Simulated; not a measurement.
# ZrO2 (111) on Pb(111): work function and capacitance, part 6 of 6

How does ZrO2 (111) on Pb(111) act as a gate dielectric or work-function layer?

Plane-wave DFT, PBE-D3(BJ), built-in PAW (the session's first sound run).

So far. Step 22 (Relaxing in the field, 13 atoms, units 3, field -0.1 …): The dipole is -0.147 e·Å. Step 23 (Response with the atoms relaxed, 13 atoms, units 3): From the metal's top layer to the film's top atom it is 10.4 Å, gap included. Seen from far outside, the potential is that of a bare conductor whose surface lies 0.46 Å over the top atom: the vacuum-equivalent thickness, -0.46 Å.

## Step 25: Capacitance series, atoms held

This step: plane-wave DFT, PBE-D3(BJ), built-in PAW; capacitance of a film on a metal against thickness, atoms held.

Films in series add their inverse capacitances, so the voltage drop grows with thickness at the rate 1/ε.

Numbers from this step:

```
slope                : 0.2052
ε of the interior    : 4.873
intercept of the fit : -1.185 Å
```

Table of vacuum-equivalent thickness by film thickness:

| film thickness (Å) | vacuum-equivalent thickness (Å) |
| --- | --- |
| 4.48 | -0.314 |
| 7.47 | 0.445 |
| 10.41 | 0.902 |

By hand, from the thinnest and the thickest film: slope = (0.902 − (-0.314)) / (10.413 − 4.484) = 0.205, so ε = 1/0.205 = 4.88.

## Step 26: Capacitance series, atoms relaxed

This step: plane-wave DFT, PBE-D3(BJ), built-in PAW; capacitance of a film on a metal against thickness, atoms relaxed.

The same fit with relaxed atoms.

This step gave:

```
slope                : 0.06347
ε of the interior    : 15.76
intercept of the fit : -1.065 Å
```

The vacuum-equivalent thickness by film thickness:

| film thickness (Å) | vacuum-equivalent thickness (Å) |
| --- | --- |
| 4.49 | -0.836 |
| 7.47 | -0.478 |
| 10.41 | -0.461 |

By hand, from the thinnest and the thickest film: slope = (-0.461 − (-0.836)) / (10.414 − 4.485) = 0.063, so ε = 1/0.063 = 15.8. One nm of such a film has the capacitance of 3.9/15.8 = 0.25 nm of SiO₂ (its equivalent oxide thickness).

## Step 27: Varying the input

This step: plane-wave DFT, PBE-D3(BJ), built-in PAW, but for the change named below.

System of this step: 1 unit of ZrO2 (111) on Pb(111). The cell holds 7 atoms: 4 Pb, 2 O and 1 Zr. Its edges and angles: a = 3.585 Å, b = 3.585 Å, c = 29.655 Å, α = 90.0°, β = 90.0°, γ = 120.0°. Regions: metal, 4 atoms (4 Pb); film, 3 atoms (2 O and 1 Zr). Vacuum lies along c.

A run with a changed input: it repeats the earlier run at 0.1 V/Å, 1 unit with magnetization to spin_polarized: true, scf.mixing.algorithm to broyden, scf.mixing.beta to 0.1 and scf.mixing.ndim to 2.

The input, input.yaml:

```yaml
crystal:
  lattice:
    - [3.5850313809, 0.0, 0.0]
    - [-1.7925156904, 3.1047282492, 0.0]
    - [0.0, 0.0, 29.6553051752]
  atoms:
    - { symbol: Pb, position: [0.0, 0.0, 0.3034870134], spin: 0.2 }
    - { symbol: Pb, position: [0.6666666667, 0.3333333333, 0.3980279642], spin: 0.2 }
    - { symbol: Pb, position: [0.3333333333, 0.6666666667, 0.4952420627], spin: 0.2 }
    - { symbol: Pb, position: [0.0, 0.0, 0.5862809603], spin: 0.2 }
    - { symbol: O, position: [0.3333333333, 0.6666666667, 0.6821701587], spin: 0.2 }
    - { symbol: Zr, position: [1.0, 0.0, 0.7100011566], spin: 0.2 }
    - { symbol: O, position: [0.6666666667, 0.3333333333, 0.7374769824], spin: 0.2 }
kpoints:
  mp_grid: { grid: [12, 12, 1] }
hamiltonian:
  xc: pbe
  dispersion: d3bj
scf:
  occupations: { method: fermi_dirac, width: 0.1 }
  convergence: { dr2_threshold: 1.0e-10 }
  mixing: { algorithm: broyden, beta: 0.1, ndim: 2 }
efield:
  axis: 3
  dipole_correction: true
  ramp_position: 0.97
  ramp_width: 0.06
  amplitude: 0.1
output:
  write_potential: true
  write_density: true
  volumetric_format: npy
magnetization:
  spin_polarized: true
```

Run with:

```bash
dft run input.yaml --threads 4 --pin off --max-ram 8192MiB --backend cpu --events-out ev --progress --plain --runs-dir out
```

Numbers of over 12 decimals in the logs are rounded to 6 here.

The program printed:

```text
[...]
Crystal: 7 atoms, lattice volume = 330.080 Å³
Basis set: ecut = 420 eV, 6321 PW (Γ)
Bands: 49, of which v1, the nominal top of the filled ones, is band 40 counted from 1 (39 counted from 0)
Symmetry: 6 space group operations
k-points: 19 of 144 (time reversal used)
[...]
Starting moments: Σ|m| = 1.4 μB on 7 of 7 sites
[...]
SCF iter   1: F=—  HF=-52942.986408 eV  |F-HF|=—  |Δ(HF+E_count)|=         —  Δρ=2.67e-2 (↑1.91e-2 ↓2.67e-2)  dr2=1.05e1  dr2_m=7.72e-2  M=0.205 μB ∫|m|=0.235 μB  β_m=0.12  ethr=3.10e-3  p=0.095 e·Å  D=5.21e-2 V/Å  ΔV_dip=-1.55 eV  dr2_dipole=1.41e0  V_vac-E_F(+/−)=5.49/4.30 eV  ⟨swp⟩=7.5  Hψ=7470  notcnv=0
[...]
spin=Collinear: LDOS preconditioning applied to the charge; magnetization (m = ρ↑ − ρ↓) channel mixes plain (no charge-response kernel on spin).
SCF iter   2: F=—  HF=-52944.393100 eV  |F-HF|=—  |Δ(HF+E_count)|=    1.41e0  Δρ=2.17e-2 (↑1.52e-2 ↓2.17e-2)  dr2=7.38e0  dr2_m=6.07e-2  M=0.185 μB ∫|m|=0.214 μB  β_m=0.12  ethr=3.10e-3  p=0.094 e·Å  D=5.15e-2 V/Å  ΔV_dip=-1.53 eV  dr2_dipole=1.08e0  V_vac-E_F(+/−)=5.40/4.20 eV  ⟨swp⟩=2.0  Hψ=2707  notcnv=0  defer=12  κ⁻¹=1.0e0(r=1)
[...]
SCF iter  38: F=-52949.664043 eV  HF=-52949.664043 eV  |F-HF|=5.82e-11  |Δ(HF+E_count)|=  7.28e-11  Δρ=6.30e-8 (↑6.30e-8 ↓6.25e-8)  dr2=6.19e-11  dr2_m=5.39e-14  M=0.000 μB ∫|m|=0.000 μB  ethr=1.00e-12  p=0.057 e·Å  D=3.13e-2 V/Å  ΔV_dip=-0.93 eV  dr2_dipole=1.74e-11  V_vac-E_F(+/−)=5.07/3.27 eV  ⟨swp⟩=4.9  Hψ=5155  notcnv=0
[...]
SCF 1 converged in 38 iterations: F = -52949.664043 eV  dr2 = 6.19e-11
[...]
WARN: the starting moments were not kept: the SCF closed with an absolute magnetisation of 5.3e-7 μB, where they sum to 1.4 μB in size (7 sites). That is at most 0.1 of that sum. Measured as dr2_m measures the in/out step, that magnetisation stands 5.2e-15 eV from none, at or under the dr2_threshold of 1.0e-10 eV: it is no larger than a step whose dr2_m would equal this threshold. The system may hold no moment; this  [...]
[...]
this state was not tested for a lower state beside it, because the mixer in use, unlike msr1, does not test its closes by its own steps (another_mixer; see scf.mixing.algorithm and scf.lower_state_search)
SCF converged after 38 iterations
Magnetization: 0.0000 μB (40.0000 up, 40.0000 down)
Absolute magnetization: 0.0000 μB (∫|ρ↑−ρ↓|, with the PAW one-centre terms)
[...]
Per-site moments (μB) at R_I (Å): [(5.261377371469096e-8, 1.437523), (4.356284680626671e-8, 1.437523), (5.2372007167090536e-8, 1.403288), (4.515818696969372e-8, 1.403288), (-7.091875487885869e-9, 0.919175), (1.9785166955771736e-8, 0.917574), (-9.312774086070735e-9, 0.917574)]
Free energy (F): -52949.664043 eV
[...]
Internal energy: -52949.580905 eV  (E = F + TS)
E sigma→0 (E₀):  -52949.622474 eV
Entropy (-TS):   -0.083138 eV (-11.877 meV/atom)
Fermi energy:    3.225636 eV
Dipole field:    D = 0.031306 V/Å  (p = 0.057106 e·Å, saw-weighted, corrected)
Work function:   not extracted (applied field tilts the vacuum); planar V_es + V_field profile in the machine report
[...]
--- Band table (eV; the first three rows and the last of 38) ---
  k-point 0 ↑: bands = [... 36 lower, 0.6069, 2.2534, 4.4702, 4.4702, 4.5009, 5.4996, 6.5844, 7.2615, ... 5 higher]
  k-point 1 ↑: bands = [... 36 lower, 0.5882, 2.3442, 4.5217, 4.5744, 4.6036, 5.5151, 6.6388, 7.1973, ... 5 higher]
  k-point 2 ↑: bands = [... 36 lower, 0.8277, 2.5615, 4.4725, 4.7840, 4.8270, 5.1281, 5.5140, 5.8596, ... 5 higher]
  k-point 18 ↓: bands = [... 36 lower, 0.9515, 1.0135, 1.1457, 1.9003, 1.9855, 2.3068, 3.1676, 3.1711, ... 5 higher]
```

Wall time 99 s (4 threads of Intel Xeon at 2.50GHz (Skylake/Cascade Lake), shared host); peak memory 1.1 GiB; 6.1 min of CPU time.

Numbers from this step:

```yaml
energy_at_zero_smearing: -52949.6225 eV
dipole_along_the_normal: 0.05711 e·Å
```

| quantity | this run | earlier run | difference |
| --- | --- | --- | --- |
| dipole along the normal (e·Å) | 0.05711 | 0.05711 | -8.9e-6 |

The dipole moves by under 0.5 % or 5e-5 e·Å. The run took 38 SCF cycles against 17.

## Step 28: Varying the input

This step: plane-wave DFT, PBE-D3(BJ), built-in PAW.

An input spoilt on purpose, to show how the run answers: it repeats the earlier run at 0.1 V/Å, 1 unit with efield.axis from 3 to 1, and scf.max_iter set to 100.

The input, input.yaml:

```yaml
crystal:
  lattice:
    - [3.5850313809, 0.0, 0.0]
    - [-1.7925156904, 3.1047282492, 0.0]
    - [0.0, 0.0, 29.6553051752]
  atoms:
    - { symbol: Pb, position: [0.0, 0.0, 0.3034870134] }
    - { symbol: Pb, position: [0.6666666667, 0.3333333333, 0.3980279642] }
    - { symbol: Pb, position: [0.3333333333, 0.6666666667, 0.4952420627] }
    - { symbol: Pb, position: [0.0, 0.0, 0.5862809603] }
    - { symbol: O, position: [0.3333333333, 0.6666666667, 0.6821701587] }
    - { symbol: Zr, position: [1.0, 0.0, 0.7100011566] }
    - { symbol: O, position: [0.6666666667, 0.3333333333, 0.7374769824] }
kpoints:
  mp_grid: { grid: [12, 12, 1] }
hamiltonian:
  xc: pbe
  dispersion: d3bj
scf:
  occupations: { method: fermi_dirac, width: 0.1 }
  convergence: { dr2_threshold: 1.0e-10 }
  max_iter: 100
efield:
  axis: 1
  dipole_correction: true
  ramp_position: 0.97
  ramp_width: 0.06
  amplitude: 0.1
output:
  write_potential: true
  write_density: true
  volumetric_format: npy
```

The program printed:

```text
Engine: dft, x86_64-unknown-linux-gnu
Pseudopotentials: kind: paw
Pseudopotential: Pb, paw, valence charge 14, recommended cutoff 420 eV (normal), Pb.paw
Pseudopotential: O, paw, valence charge 6, recommended cutoff 420 eV (normal), O.paw
Pseudopotential: Zr, paw, valence charge 12, recommended cutoff 420 eV (normal), Zr.paw
Functional definition: PBE
  parameter kappa = 0.804
  parameter beta = 0.066725
  exchange = pbe_x(kappa = kappa, mu = beta*pi^2/3)
  correlation = pbe_c(beta = beta)
Crystal: 7 atoms, lattice volume = 330.080 Å³
Basis set: ecut = 420 eV, 6321 PW (Γ)
Bands: 48, of which v1, the nominal top of the filled ones, is band 40 counted from 1 (39 counted from 0)
Symmetry: 2 space group operations
k-points: 43 of 144 (time reversal used)
Non-local potential: Pb, projectors of the file, l = 0: 2, l = 1: 2, l = 2: 2, l = 3: 2
Non-local potential: O, projectors of the file, l = 0: 2, l = 1: 2, l = 2: 1
Non-local potential: Zr, projectors of the file, l = 0: 3, l = 1: 2, l = 2: 2, l = 3: 2
PAW form: soft (Blöchl's): semilocal exchange-correlation on the pseudo side does not see the compensation charge
PAW one-centre angular grid: Pb, 590 points (default); XC on 64 Gauss nodes
PAW one-centre angular grid: O, 110 points (default); XC on 64 Gauss nodes
PAW one-centre angular grid: Zr, 590 points (default); XC on 64 Gauss nodes
Initial density: superposition of atomic densities (neutral atoms: chi_scale 0, normalization atom, screened)
Initial wavefunctions: pseudopotential atomic-orbital guess
Functional: x = pbe(κ = 0.804, μ = 0.219515), c = pbe(β = 0.066725)
Error: efield: ion 0 (Pb) at fractional coordinate 0.0000 along the field axis lies inside the sawtooth ramp with 2 of the planes that the density is read on at each end, [0.8867, 0.1133] — the ramp must sit in vacuum (an ion there feels the fictitious reversed slope); set or move the ramp (efield.ramp_position / ramp_width) or move the geometry
```

It took 0.93 s on 4 threads; peak memory 0.53 GiB.

The input was rejected at the start.

The program's message: “Error: efield: ion 0 (Pb) at fractional coordinate 0.0000 along the field axis lies inside the sawtooth ramp with 2 of the planes that the density is read on at each end, [0.8867, 0.1133] — the ramp m …”

The fault put into the input: the field along an axis without vacuum.

## Step 29: Outcome

```json
{
  "work function of the strained metal": "3.88 eV",
  "work function with 1 unit": "4.47 eV",
  "work function with 2 units": "4.13 eV",
  "work function with 3 units": "4.17 eV",
  "electronic ε of the film": "4.87",
  "static ε of the film": "15.8",
  "vacuum-equivalent thickness, 3 units, atoms held": "0.902 Å",
  "vacuum-equivalent thickness, 3 units, atoms relaxed": "-0.461 Å",
  "EOT of each further nm of film, static": "0.25 nm"
}
```

What this shows: The thickest film changes the work function by +0.29 eV, to 4.17 eV, and the film's electronic ε comes to 4.87. The change is set by the first layers and then levels off. Each further ångström of film adds 0.21 Å of vacuum-equivalent thickness with the atoms held. The intercept, -1.2 Å, holds the interface and the free surface together; it counts up to the top atom, and the screening charge reaches about an ångström beyond that. Film thickness counts from the metal's top layer to the film's top atom, and the fit includes the thinnest film, which has no interior. The metal is strained by 2.4 % against its tabulated lattice to fit the film, and one registry was run.

[Logs are printed without paths, hosts, clocks, repeated set-up lines and the standing remarks that a program may print on its own settings, such as how far it seeks lower states.]

[Hosts, paths, dates, database ids (printed as entryN), source tags and the programs' standing remarks are cut or masked in the printed files.]

[Maps of the electrostatic potential energy from the program leave out the sawtooth potential of an applied field or a dipole correction, so their vacuum need not be flat; planar profiles and work functions include it.]
